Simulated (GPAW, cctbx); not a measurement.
## Reading charge transfer from structure factors

YAu, Pm-3m (no. 221), a = 3.6015 Å, b = 3.6015 Å, c = 3.6015 Å, α = 90.00°, β = 90.00°, γ = 90.00°.

```csv
atom,mult.,x,y,z
Au1,1,1/2,1/2,1/2
Y1,1,0,0,0
```

The structure was built from the caesium chloride structure type, with a starting volume within about 10 % of a database entry's, and then relaxed; it need not be the stable form.

Absolute values of the static structure factors of the conventional cell from DFT (PBE, GPAW) against free spherical atoms, in electrons:

| hkl | d (Å) | free atoms | crystal |
| --- | --- | --- | --- |
| 010 | 3.602 | 38.76 | 38.72 |
| 011 | 2.547 | 98.31 | 98.05 |
| 111 | 2.079 | 35.04 | 34.77 |
| 020 | 1.801 | 88.39 | 88.22 |
| 021 | 1.611 | 32.48 | 32.40 |
| 121 | 1.470 | 81.52 | 81.54 |
| 022 | 1.273 | 76.33 | 76.37 |
| 122 | 1.200 | 28.97 | 29.01 |
| 030 | 1.200 | 28.97 | 29.05 |
| 031 | 1.139 | 72.19 | 72.21 |

**Question.** Which way does charge move, and which reflections show it best?

Project each element's phase sum on the total phase. At low angle |F| should rise if density moves to atoms that scatter in phase and fall if it moves to atoms that scatter against it.

| hkl | Au in phase | Y in phase | change (e) | (%) |
| --- | --- | --- | --- | --- |
| 010 | +1.0 | -1.0 | -0.04 | -0.1 |
| 011 | +1.0 | +1.0 | -0.26 | -0.3 |
| 111 | +1.0 | -1.0 | -0.28 | -0.8 |
| 020 | +1.0 | +1.0 | -0.18 | -0.2 |
| 021 | +1.0 | -1.0 | -0.07 | -0.2 |
| 121 | +1.0 | +1.0 | +0.02 | 0.0 |
| 022 | +1.0 | +1.0 | +0.04 | +0.1 |
| 122 | +1.0 | -1.0 | +0.04 | +0.1 |

Low-angle reflections that set elements apart and change by more than 0.05 e: 111. The real-space density gives Voronoi charges Au -0.13, Y +0.13 e. The rule read on the reflections points the other way from these charges in every case, so the two measures disagree on the direction. The reflections see the density near the nuclei and the atoms' change of size and shape; Voronoi cells count what crosses the midplanes.

Wall times of the underlying runs (YAu), on shared hosts:

| program | run | level | atoms | k-mesh | cutoff | hardware | wall time |
| --- | --- | --- | --- | --- | --- | --- | --- |
| GPAW | relaxation | PBE | 2 | 5×5×5 | 570 eV | 1 thread of Intel Xeon at 2.80GHz (Skylake/Cascade Lake) | 21 s |
| GPAW | SCF and density | PBE | 2 | 7×7×7 | 450 eV | 4 MPI ranks of Intel Xeon Platinum 8488C (Sapphire Rapids) | 9.3 s |
| cctbx | structure factors | – | – | – | – | 1 thread of Intel Xeon Platinum 8488C (Sapphire Rapids) | 0.32 s |

Each time is that of one step. Some steps read the files of earlier runs, which need not all be listed here.

[Outputs are excerpts: Python notices, other lines and further rows are left out; steps that failed or that the build refused (PBEsol, TPSS) are not shown.]

[Logs are printed without paths, hosts, clocks, repeated set-up lines and the standing remarks that a program may print on its own settings, such as how far it seeks lower states.]
